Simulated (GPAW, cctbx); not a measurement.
# By hand: from a DFT structure factor to an extinction distance in LiNbO3

LiNbO3, R3c (no. 161), a = 5.1943 Å, b = 5.1943 Å, c = 13.9912 Å, α = 90.00°, β = 90.00°, γ = 120.00°.

| atom | mult. | x | y | z |
| --- | --- | --- | --- | --- |
| Nb1 | 6 | 2/3 | 1/3 | 0.3324 |
| O1 | 18 | 0.2833 | 0.3253 | 0.1034 |
| Li1 | 6 | 2/3 | 1/3 | 0.0520 |

The start was typed in with rough parameters and relaxed.

A DFT run (GPAW, PBE, 550 eV, 5×5×5 k-points, Fermi–Dirac width 0.05 eV) gives the static X-ray structure factor of 110 as 154.545 e for the conventional cell; superposed free atoms give 158.708 e. **Problem.** Find the Fourier component V of the crystal potential and the two-beam extinction distance at 80 kV in both cases.

## 1. Geometry

The cell volume is Ω = 326.92 Å³ and d(110) = 2.5971 Å, so g = 1/d = 0.3850 Å⁻¹.

## 2. The nuclei

Electrons feel nuclei as well as electrons, so the nuclear charges are summed with the same phases.

Phase sums Σ exp(2πi h·x), turned so that the total is real and positive: Nb +6.000, O -8.361, Li +6.000. Then F_Z = 41 × (+6.000) + 8 × (-8.361) + 3 × (+6.000) = 197.11 e. The electron term has the same sign for this reflection.

## 3. Mott–Bethe

Poisson's equation, term by term, gives V = (e/4πε₀)(F_Z − F)/(πΩg²), with e/4πε₀ = 14.3996 V Å.

The prefactor is 14.3996 × 2.5971²/(π × 326.92) = 0.09457 V per electron. Free atoms: (197.11 − 158.708) × 0.09457 = 3.632 V. Crystal: (197.11 − 154.545) × 0.09457 = 4.025 V. F changes by -2.62 % and V by +10.8 %: the same 4.16 e is measured against F_Z − F = 38.4 e in place of F = 158.7 e.

## 4. Extinction distance

In the two-beam case ξ = 1/(λU) with U = 2γm₀eV/h², that is ξ = 150.41 V Å²/(γλV).

At 80 kV, λ = 0.04176 Å and γ = 1.1566. Free atoms: ξ = 858 Å. Crystal: ξ = 774 Å. The thickness fringes go as sin²(πt/ξ), so the two patterns slip by a quarter of a period when t|1/ξ₁ − 1/ξ₀| = 1/4, at t ≈ 198 nm. Thermal motion, absorption and many-beam coupling, left out here, change a real pattern.

## 5. Answer

V(110) is 4.03 V against 3.63 V, and ξ is 774 against 858 Å. Limits: static atoms, two beams.

Measured cost of the runs behind these results (LiNbO3), on shared hosts:

| program | run | level | atoms | k-mesh | cutoff | hardware | wall time |
| --- | --- | --- | --- | --- | --- | --- | --- |
| GPAW | relaxation | PBE | 10 | 5×5×5 | 900 eV | 8 MPI ranks of Arm Neoverse V2 | 2.3 min |
| GPAW | SCF and density | PBE | 10 | 5×5×5 | 550 eV | 8 MPI ranks of Arm Neoverse V2 | 17 s |
| cctbx | structure factors | – | – | – | – | 1 thread of Arm Neoverse V2 | 0.29 s |

Each time is that of one step. Some steps read the files of earlier runs, which need not all be listed here.
